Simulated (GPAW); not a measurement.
# Polarising 1T-VSe2 monolayer with a field along the normal

The dipole of the cell at several fields, atoms fixed. What does the strongest field give, and what length does the slope stand for?

Set-up. GPAW 26.7.0, plane waves (400 eV), PAW setups, PBE, 12×12 mesh, a dipole layer in the vacuum; geometry relaxed without an applied field with GPAW. The cell's area is 9.73 Å², and e/ε0 = 180.95 V Å.

The runs, one held back:

```tsv
field (V/Å)	dipole (e Å)
−0.2	−0.0583
−0.1	−0.0292
−0.05	−0.0146
0.05	0.0146
0.1	0.0292
0.2	0.0583
0.3	?
```

**Question.** What is the dipole at 0.3 V/Å?

A: A line through the 6 points has the slope α = 0.292 e Å per V/Å and the intercept p₀ = 0.0000 e Å (r.m.s. residual 2.8e−05). At 0.3 V/Å it gives p = 0.0000 + 0.292 × 0.3 = 0.0875 e Å; the run gives 0.0875 e Å, so the response stays linear to 0.0 % of the induced part. Dividing by ε0 and the area: α/(ε0 A) = 0.292 × 180.95 / 9.73 = 5.42 Å, against 3.16 Å between the outer nuclei.

**Limits.** This is the electronic response alone; ions that move would add to it in polar layers. Spin-polarised runs started from parallel moments; another order may lie lower.

Measured cost of this study's runs, whether or not they are used above (GPAW, PBE, spin-polarised, VSe2, 3 atoms, k-mesh 12×12), all on 1 thread of Arm Neoverse V1, shared host:

| run | cutoff | runs | wall time |
| --- | --- | --- | --- |
| relaxation | 600 eV | 1 | 15 min |
| whole script | 400 eV | 8 | 66 s to 4.4 min each |

[Logs are printed without paths, hosts, clocks, repeated set-up lines and the standing remarks that a program may print on its own settings, such as how far it seeks lower states.]
